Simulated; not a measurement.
**Phonon-limited resistivity of SrNiB in the AlB2 type**

Aim: how strongly do electrons couple to phonons in SrNiB in the AlB2 type, and what resistivity does that give?

Program: an electronic-structure code. Level of theory: DFT PBE, scalar-relativistic, plane waves, PAW; PAW set soft_1. Results are calculated unless marked as measured.

This is a report of a sequence of runs, with most program output left out.

The structure was built from a prototype and need not be the compound's stable phase.

In doubt: the program doubts the meshes or the phonons of the coupling sums (steps 7, 8, 9), which bears on λ, Tc and transport values.

## 1. The starting structure

Symmetry: P-6m2, No. 187, hexagonal system. The conventional cell has a = 4.335 Å, b = 4.335 Å, c = 4.552 Å, α = 90.00°, β = 90.00°, γ = 120.00°. Nearest to Sr lie 6 Ni at 3.38 Å and 6 B at 3.38 Å. Nearest to B lie 3 Ni at 2.50 Å and 6 Sr at 3.38 Å. Nearest to Ni lie 3 B at 2.50 Å and 6 Sr at 3.38 Å. Farther neighbours are not listed.

## 2. Rough relaxation

The start is far from rest, so a relaxation with loose thresholds does the first part.

File input.yaml:

```yaml
crystal:
  lattice:
    - [4.33529, 0.0, 0.0]
    - [-2.16764, 3.75447, 0.0]
    - [0.0, 0.0, 4.55205]
  atoms:
    - { symbol: Sr, position: [0.0, 0.0, 0.0] }
    - { symbol: B, position: [0.33333333, 0.66666667, 0.5] }
    - { symbol: Ni, position: [0.66666667, 0.33333333, 0.5] }
kpoints:
  mp_grid: { grid: [6, 6, 4] }
hamiltonian:
  xc: pbe
  pseudopotentials: { kind: paw, paw: { folder: soft_1 } }
scf:
  occupations: { method: gaussian, width: 0.1 }
output:
  forces: true
  stress: true
  eigenvalues: true
relax:
  adjacent_minimum: "off"
  f_tol: 0.05
  max_steps: 80
  cell: { stress_tol: 0.5 }
```

The run is started by

```
$ dft run input.yaml --threads 4 --pin off --max-ram 12288MiB --backend cpu --events-out ev --progress --plain --runs-dir out
```

Wall time 6.8 s (4 threads of Arm Neoverse V2, shared host); peak memory 0.46 GiB.

This run has no spin polarisation, although Ni can carry a moment.

Relaxation path:

| step | energy less that of the first step (eV) | largest force component (eV/Å) | pressure (GPa) | volume (Å³) |
| --- | --- | --- | --- | --- |
| 1 | 0.0000 | 0.0000 | -13.42 | 74.09 |
| 2 | -0.7340 | 0.0000 | -11.75 | 65.65 |
| 3 | -1.2660 | 0.0000 | -7.78 | 58.26 |
| 4 | -1.5181 | 0.0000 | -0.72 | 51.97 |
| 5 | -1.5695 | 0.0000 | 1.13 | 50.89 |
| 6 | -1.5719 | 0.0000 | -0.02 | 51.63 |
| 7* | -1.5689 | 0.0000 | -0.04 | 51.63 |

Relaxation steps marked * repeat the geometry before them on a plane-wave basis chosen anew for their cell, so energy and pressure can jump there.

Forces are held to the 12 operations that the run works with; a distortion that breaks them can't arise in this run.

| cell as run | before | after | change |
| --- | --- | --- | --- |
| a (Å) | 4.335 | 3.600 | -17.0 % |
| b (Å) | 4.335 | 3.600 | -17.0 % |
| c (Å) | 4.552 | 4.599 | +1.0 % |
| volume (Å³/atom) | 24.70 | 17.21 | -30.3 % |

The relaxed structure:

```
Sr B Ni
1.0
     3.60010    0.00000    0.00000
    -1.80005    3.11778    0.00000
     0.00000    0.00000    4.59941
Sr B Ni
1 1 1
Direct
  0.00000 0.00000 0.00000
  0.33333 0.66667 0.50000
  0.66667 0.33333 0.50000
```

This step gave:

* pressure: -0.04042 GPa
* volume per atom: 17.21 Å³/atom
* metallic on mesh: yes
* gap on the k-mesh: 0 eV

The largest force is now zero by symmetry and the largest stress component 0.083 GPa.

## 3. Relaxation

The structure is brought to rest under this functional.

input.yaml, the sections that differ from step 2:

```yaml
crystal:
  lattice:
    - [3.6001044305, -2.3972e-06, 0.0]
    - [-1.8000501392, 3.1177830917, 0.0]
    - [0.0, 0.0, 4.5994082711]
  atoms:
    - { symbol: Sr, position: [0.0, 0.0, 0.0] }
    - { symbol: B, position: [0.3333333333, 0.6666666667, 0.5] }
    - { symbol: Ni, position: [0.6666666667, 0.3333333333, 0.5] }
kpoints:
  mp_grid: { grid: [9, 9, 6] }
relax:
  adjacent_minimum: "off"
  f_tol: 0.005
  max_steps: 80
  cell: { stress_tol: 0.05 }
# hamiltonian, scf, output: as in step 2
```

It took 5 s on 4 threads; peak memory 0.48 GiB.

Step by step:

| step | energy less that of the first step (eV) | largest force component (eV/Å) | pressure (GPa) | volume (Å³) |
| --- | --- | --- | --- | --- |
| 1 | 0.0000 | 0.0000 | 0.20 | 51.63 |
| 2 | -0.0001 | 0.0000 | 0.04 | 51.73 |
| 3 | -0.0001 | 0.0000 | 0.00 | 51.75 |
| 4 | -0.0001 | 0.0000 | 0.00 | 51.75 |

The log counts 1 steps on a newly chosen plane-wave basis, not all of them marked here; energy and pressure can jump at such steps.

| conventional cell, symmetrised | before | after | change |
| --- | --- | --- | --- |
| a (Å) | 3.600 | 3.605 | +0.1 % |
| b (Å) | 3.600 | 3.605 | +0.1 % |
| c (Å) | 4.599 | 4.599 | -0.0 % |
| volume (Å³/atom) | 17.21 | 17.25 | +0.2 % |

The relaxed structure:

```cif
data_structure
_symmetry_space_group_name_H-M 'P 1'
_symmetry_Int_Tables_number 1
_cell_length_a 3.6047
_cell_length_b 3.6047
_cell_length_c 4.5990
_cell_angle_alpha 90.000
_cell_angle_beta 90.000
_cell_angle_gamma 120.000
_cell_volume 51.75
loop_
_atom_site_label
_atom_site_type_symbol
_atom_site_fract_x
_atom_site_fract_y
_atom_site_fract_z
_atom_site_occupancy
Sr1 Sr 0.00000 0.00000 0.00000 1
B2 B 0.33333 0.66667 0.50000 1
Ni3 Ni 0.66667 0.33333 0.50000 1
```

Numbers from this step:

```yaml
pressure: 1.57e-4 GPa
volume_per_atom: 17.25 Å³/atom
```

The largest force is now zero by symmetry and the largest stress component 0.025 GPa.

## 4. Tight relaxation

No force is left; the cell is relaxed once more with another smearing and tight thresholds.

input.yaml, the sections that differ from step 3:

```yaml
crystal:
  lattice:
    - [3.6047193275, -2.4003e-06, 0.0]
    - [-1.8023575851, 3.1217797113, 0.0]
    - [0.0, 0.0, 4.5989924728]
  atoms:
    - { symbol: Sr, position: [0.0, 0.0, 0.0] }
    - { symbol: B, position: [0.3333333333, 0.6666666667, 0.5] }
    - { symbol: Ni, position: [0.6666666667, 0.3333333333, 0.5] }
scf:
  occupations: { method: methfessel_paxton, width: 0.2 }
relax:
  adjacent_minimum: "off"
  f_tol: 0.001
  max_steps: 60
  cell: { stress_tol: 0.01 }
# kpoints, hamiltonian, output: as in step 3
```

Run time: 6 s. Hardware: 4 threads; peak memory 0.48 GiB.

Little changed from the start: no atom moved by 0.005 Å and no cell edge by 0.1 %.

This step gave:

```
pressure : 1.42e-4 GPa
```

The largest force is now zero by symmetry and the largest stress component 2.0e-4 GPa, small enough for phonons.

## 5. Lattice stability: q 2×2×2, k 6×6×4

Before any scattering is computed, the phonons show whether the structure is a minimum.

File input.yaml:

```yaml
crystal:
  lattice:
    - [3.603335651, -2.3993e-06, 0.0]
    - [-1.8016657476, 3.1205814118, 0.0]
    - [0.0, 0.0, 4.6019958036]
  atoms:
    - { symbol: Sr, position: [0.0, 0.0, 0.0] }
    - { symbol: B, position: [0.3333333333, 0.6666666667, 0.5] }
    - { symbol: Ni, position: [0.6666666667, 0.3333333333, 0.5] }
kpoints:
  mp_grid: { grid: [6, 6, 4] }
hamiltonian:
  xc: pbe
  pseudopotentials: { kind: paw, paw: { folder: soft_1 } }
scf:
  occupations: { method: methfessel_paxton, width: 0.2 }
output:
  eigenvalues: true
phonons:
  method: dfpt
  qmesh: [2, 2, 2]
  temperatures: { t_max: 1000, t_step: 50 }
  qpath:
    path:
      - [[0.0, 0.0, 0.0], [0.5, 0.0, 0.0], [0.33333333, 0.33333333, 0.0], [0.0, 0.0, 0.0], [0.0, 0.0, 0.5], [0.5, 0.0, 0.5], [0.33333333, 0.33333333, 0.5], [0.0, 0.0, 0.5]]
      - [[0.5, 0.0, 0.5], [0.5, 0.0, 0.0]]
      - [[0.33333333, 0.33333333, 0.5], [0.33333333, 0.33333333, 0.0]]
    npoints: 10
```

Wall time 37 s (4 threads); peak memory 0.62 GiB.

Numbers from this step:

| Item | Value |
| --- | --- |
| zero point energy | 0.1035 eV/cell |
| share of imaginary modes in the plain interpolation between solved wavevectors | 0 |
| highest frequency, solved or plainly interpolated | 353.2 cm⁻¹ |
| Debye temperature (second moment) | 389 K |

Solved on the 2×2×2 mesh alone; all other wavevectors are interpolated. The phonon branches at the labelled points (cm⁻¹):

| point | branch 1 | branch 2 | branch 3 | branch 4 | branch 5 | branch 6 | branch 7 | branch 8 | branch 9 |
| --- | --- | --- | --- | --- | --- | --- | --- | --- | --- |
| Γ | 0 | 0 | 0 | 123 | 123 | 160 | 306 | 353 | 353 |
| halfway | 62 | 64 | 116 | 128 | 146 | 152 | 257 | 342 | 347 |
| M | 93 | 93 | 132 | 146 | 153 | 171 | 192 | 333 | 341 |
| halfway | 95 | 107 | 126 | 145 | 152 | 174 | 184 | 329 | 345 |
| K | 98 | 117 | 130 | 144 | 144 | 174 | 179 | 326 | 346 |
| halfway | 70 | 76 | 120 | 138 | 149 | 150 | 243 | 338 | 347 |
| Γ | 0 | 0 | 0 | 123 | 123 | 160 | 306 | 353 | 353 |
| halfway | 36 | 36 | 79 | 111 | 111 | 162 | 323 | 348 | 348 |
| A | 63 | 63 | 90 | 90 | 106 | 166 | 339 | 342 | 342 |
| halfway | 80 | 88 | 111 | 114 | 147 | 166 | 299 | 337 | 345 |
| L | 79 | 108 | 128 | 133 | 168 | 181 | 250 | 334 | 348 |
| halfway | 72 | 118 | 135 | 136 | 168 | 178 | 244 | 333 | 350 |
| H | 66 | 125 | 142 | 142 | 167 | 174 | 236 | 333 | 352 |
| halfway | 77 | 98 | 117 | 119 | 153 | 168 | 288 | 335 | 347 |
| A | 63 | 63 | 90 | 90 | 106 | 166 | 339 | 342 | 342 |
| jump to L | 79 | 108 | 128 | 133 | 168 | 181 | 250 | 334 | 348 |
| halfway | 86 | 100 | 131 | 139 | 162 | 176 | 223 | 334 | 345 |
| M | 93 | 93 | 132 | 146 | 153 | 171 | 192 | 333 | 341 |
| jump to H | 66 | 125 | 142 | 142 | 167 | 174 | 236 | 333 | 352 |
| halfway | 79 | 129 | 133 | 134 | 164 | 174 | 208 | 329 | 349 |
| K | 98 | 117 | 130 | 144 | 144 | 174 | 179 | 326 | 346 |

Lowest modes at the softest wavevector of the mesh. The modes at q = (0.000, 0.000, 0.500) (shares of kinetic energy by element, %):

| mode | frequency (cm⁻¹) | Sr % | B % | Ni % |
| --- | --- | --- | --- | --- |
| 1 | 63.2 | 100 | 0 | 0 |
| 2 | 63.2 | 100 | 0 | 0 |
| 3 | 90.2 | 0 | 10 | 90 |
| 4 | 90.2 | 0 | 10 | 90 |
| 5 | 105.5 | 100 | 0 | 0 |
| 6 | 166.2 | 0 | 4 | 96 |

Displacements in mode 1 (63.2 cm⁻¹), the largest set to 1, in the home cell:
```
Sr1 0.00 1.00 0.00
B2  0.00 0.00 0.00
Ni3 0.00 0.00 0.00
```

Displacements in mode 4 (90.2 cm⁻¹), the largest set to 1, in the home cell (x, y, z of the real part, then of the imaginary part):
```
Sr1  0.00  0.00  0.00  0.00  0.00  0.00
B2  -0.03 -0.79  0.00 -0.19  0.01  0.00
Ni3 -0.04 -1.00  0.00 -0.23  0.01  0.00
```

Among the solved wavevectors the lowest mode, translations apart, is 63.2 cm⁻¹, so these are real on this k mesh.

## 6. Resistivity: q 2×2×2, k 6×6×4, scattering 8×8×8

The cheapest meshes give a first estimate and the cost of a run.

input.yaml: that of step 5 with these lines changed.

```diff
@@ -28 +28,6 @@
     npoints: 10
+  electrical_resistivity:
+    mesh: [8, 8, 8]
+    temperatures: [20.0, 50.0, 77.0, 100.0, 150.0, 200.0, 300.0, 400.0, 600.0, 800.0]
+  superconductivity: { mesh: [8, 8, 8], eliashberg_equations: false }
+  electron_occupations: "off"
```

Elapsed: 56 s, on 4 threads; peak memory 0.85 GiB.

This step gave:

* resistivity at 300 K: 96.67 μΩ cm, mean of the axes
* coupling constant λ: 0.6422
* density of states at the Fermi level: 1.047 states/eV a spin and cell
* log mean phonon energy ħω_log: 20.43 meV
* transport coupling constant λ_tr: 0.7469, 0.7469, 0.5652 (xx, yy, zz)
* Drude plasma energy: 5.849, 5.849, 1.5 eV (xx, yy, zz)
* resistivity times mean free path: 7.776, 7.776, 75.97 × 10⁻¹⁶ Ω m² (xx, yy, zz)
* second-moment phonon energy ħω₂: 26.48 meV

Resistivity, by row:

| T (K) | ρ_xx (μΩ cm) | ρ_yy | ρ_zz | ρ by Ziman's lowest order, mean | ρ by relaxation times, mean | within 2 % of the coarser mesh |
| --- | --- | --- | --- | --- | --- | --- |
| 20 | 0.03975 | 0.03975 | 0.5832 | 0.4039 | 0.2272 | no |
| 50 | 1.058 | 1.058 | 12 | 6.26 | 4.638 | no |
| 77 | 2.932 | 2.932 | 33 | 15.38 | 12.82 | no |
| 100 | 4.881 | 4.881 | 54.87 | 24.31 | 21.39 | no |
| 150 | 9.56 | 9.56 | 105.3 | 44.49 | 41.3 | no |
| 200 | 14.33 | 14.33 | 153.8 | 64.1 | 60.61 | no |
| 300 | 23.57 | 23.57 | 242.9 | 100.9 | 96.31 | no |
| 400 | 32.52 | 32.52 | 325.1 | 135.6 | 129.5 | no |
| 600 | 49.87 | 49.87 | 479.6 | 201.3 | 192.4 | no |
| 800 | 66.75 | 66.75 | 627.1 | 265.3 | 252.6 | no |

By its own test the run is not converged in the mesh. λ = 0.642 and 96.7 μΩ cm at 300 K. The run's own test puts 249 % between its two finest meshes on the component of the resistivity at 300 K that moves most, so it is not converged. By the run's own test λ moves by 22 % between its two finest scattering meshes.

## 7. Resistivity: q 3×3×2, k 9×9×6, scattering 12×12×8

The next rung changes the q mesh, which sets the reach of the force constants and couplings; the k mesh of the density and its response; the scattering mesh, which samples the Fermi surface; the phonon self-energy between the q points, now taken in.

input.yaml: that of step 6 with these lines changed.

```diff
@@ -10,3 +10,3 @@
 kpoints:
-  mp_grid: { grid: [6, 6, 4] }
+  mp_grid: { grid: [9, 9, 6] }
 hamiltonian:
@@ -20,3 +20,3 @@
   method: dfpt
-  qmesh: [2, 2, 2]
+  qmesh: [3, 3, 2]
   temperatures: { t_max: 1000, t_step: 50 }
@@ -29,5 +29,4 @@
   electrical_resistivity:
-    mesh: [8, 8, 8]
+    mesh: [12, 12, 8]
     temperatures: [20.0, 50.0, 77.0, 100.0, 150.0, 200.0, 300.0, 400.0, 600.0, 800.0]
-  superconductivity: { mesh: [8, 8, 8], eliashberg_equations: false }
-  electron_occupations: "off"
+  superconductivity: { mesh: [12, 12, 8] }
```

Wall time 6.7 min (4 threads); peak memory 2.9 GiB.

Numbers from this step:

```yaml
zero_point_energy: 0.1074 eV/cell
share_of_imaginary_modes_in_the_plain_interpolation_between_solved_wavevectors: 7.00e-4
highest_frequency_solved_or_plainly_interpolated: 402.2 cm⁻¹
debye_temperature_second_moment: 412 K
resistivity_at_300_k: 97.04 μΩ cm, mean of the axes
coupling_constant_lambda: 0.6718
density_of_states_at_the_fermi_level: 1.201 states/eV a spin and cell
log_mean_phonon_energy_omega_log: 20.31 meV
transport_coupling_constant_lambda_tr: 0.8093, 0.8093, 0.5856 (xx, yy, zz)
drude_plasma_energy: 6.641, 6.641, 1.497 eV (xx, yy, zz)
resistivity_times_mean_free_path: 6.331, 6.331, 74.79 × 10⁻¹⁶ Ω m² (xx, yy, zz)
second_moment_phonon_energy_omega: 29.06 meV
```

The run reports squared frequencies that differ by up to 59 % between the solve mesh and the fine mesh. The program warns of modes at or below zero frequency in the interpolation and leaves them out of its thermodynamic sums. By its own test the run is not converged in the mesh. λ = 0.672 and 97.0 μΩ cm at 300 K, against 0.642 and 96.7 in the run with q 2×2×2, k 6×6×4, scattering 8×8×8 (+4.6 % and +0.4 %). By the run's own test λ moves by 23 % between its two finest scattering meshes.

## 8. Electron–phonon run: scattering mesh 18×18×12

The next rung changes the scattering mesh, which samples the Fermi surface.

input.yaml: that of step 7 with these lines changed.

```diff
@@ -29,4 +29,4 @@
   electrical_resistivity:
-    mesh: [12, 12, 8]
+    mesh: [18, 18, 12]
     temperatures: [20.0, 50.0, 77.0, 100.0, 150.0, 200.0, 300.0, 400.0, 600.0, 800.0]
-  superconductivity: { mesh: [12, 12, 8] }
+  superconductivity: { mesh: [18, 18, 12] }
```

It took 7.2 min on 4 threads; peak memory 3.2 GiB.

Numbers from this step:

```yaml
resistivity_at_300_k: 95.84 μΩ cm, mean of the axes
coupling_constant_lambda: 0.6297
density_of_states_at_the_fermi_level: 1.108 states/eV a spin and cell
log_mean_phonon_energy_omega_log: 19.72 meV
transport_coupling_constant_lambda_tr: 0.7763, 0.7763, 0.5625 (xx, yy, zz)
drude_plasma_energy: 6.254, 6.254, 1.499 eV (xx, yy, zz)
resistivity_times_mean_free_path: 7.038, 7.038, 74.11 × 10⁻¹⁶ Ω m² (xx, yy, zz)
second_moment_phonon_energy_omega: 28.59 meV
```

Resistivity, by row:

| T (K) | ρ_xx (μΩ cm) | ρ_yy | ρ_zz | ρ by Ziman's lowest order, mean | ρ by relaxation times, mean | within 2 % of the coarser mesh |
| --- | --- | --- | --- | --- | --- | --- |
| 20 | 0.05388 | 0.05388 | 0.6757 | 0.4649 | 0.2778 | no |
| 50 | 1.039 | 1.039 | 12.05 | 6.228 | 4.62 | no |
| 77 | 2.575 | 2.575 | 30.54 | 14.43 | 11.64 | no |
| 100 | 4.132 | 4.132 | 49.94 | 22.76 | 19.03 | no |
| 150 | 8.004 | 8.004 | 98.8 | 43.05 | 37.75 | no |
| 200 | 12.13 | 12.13 | 149.9 | 63.84 | 57.44 | no |
| 300 | 20.36 | 20.36 | 246.8 | 103.5 | 95.07 | no |
| 400 | 28.42 | 28.42 | 335.5 | 140.4 | 129.8 | no |
| 600 | 44.18 | 44.18 | 495.2 | 209.1 | 193.3 | no |
| 800 | 59.64 | 59.64 | 636 | 273.2 | 250.3 | no |

The run reports squared frequencies that differ by up to 59 % between the solve mesh and the fine mesh. The program warns of modes at or below zero frequency in the interpolation and leaves them out of its thermodynamic sums. By its own test the run is not converged in the mesh. λ = 0.630 and 95.8 μΩ cm at 300 K, against 0.672 and 97.0 in the run with q 3×3×2, k 9×9×6, scattering 12×12×8 (-6.3 % and -1.2 %). The run's own test puts 17 % between its two finest meshes on the component of the resistivity at 300 K that moves most, more than that change.

## 9. Resistivity: q 3×3×2, k 9×9×6, scattering 12×12×8 (run 2)

input.yaml: that of step 8 with these lines changed.

```diff
@@ -29,4 +29,4 @@
   electrical_resistivity:
-    mesh: [18, 18, 12]
+    mesh: [12, 12, 8]
     temperatures: [20.0, 50.0, 77.0, 100.0, 150.0, 200.0, 300.0, 400.0, 600.0, 800.0]
-  superconductivity: { mesh: [18, 18, 12] }
+  superconductivity: { mesh: [12, 12, 8] }
```

Run time: 6.7 min. Hardware: 4 threads; peak memory 3.2 GiB.

Numbers from this step:

```
resistivity at 300 K                 : 97.04 μΩ cm, mean of the axes
coupling constant λ                  : 0.6718
density of states at the Fermi level : 1.201 states/eV a spin and cell
log mean phonon energy ħω_log        : 20.31 meV
transport coupling constant λ_tr     : 0.8093, 0.8093, 0.5856 (xx, yy, zz)
Drude plasma energy                  : 6.641, 6.641, 1.497 eV (xx, yy, zz)
resistivity times mean free path     : 6.331, 6.331, 74.79 × 10⁻¹⁶ Ω m² (xx, yy, zz)
second-moment phonon energy ħω₂      : 29.06 meV
```

[end of part 1 of 2]

[Logs are printed without paths, hosts, clocks, repeated set-up lines and the standing remarks that a program may print on its own settings, such as how far it seeks lower states.]

[Hosts, paths, dates, database ids (printed as entryN), source tags and the programs' standing remarks are cut or masked in the printed files.]
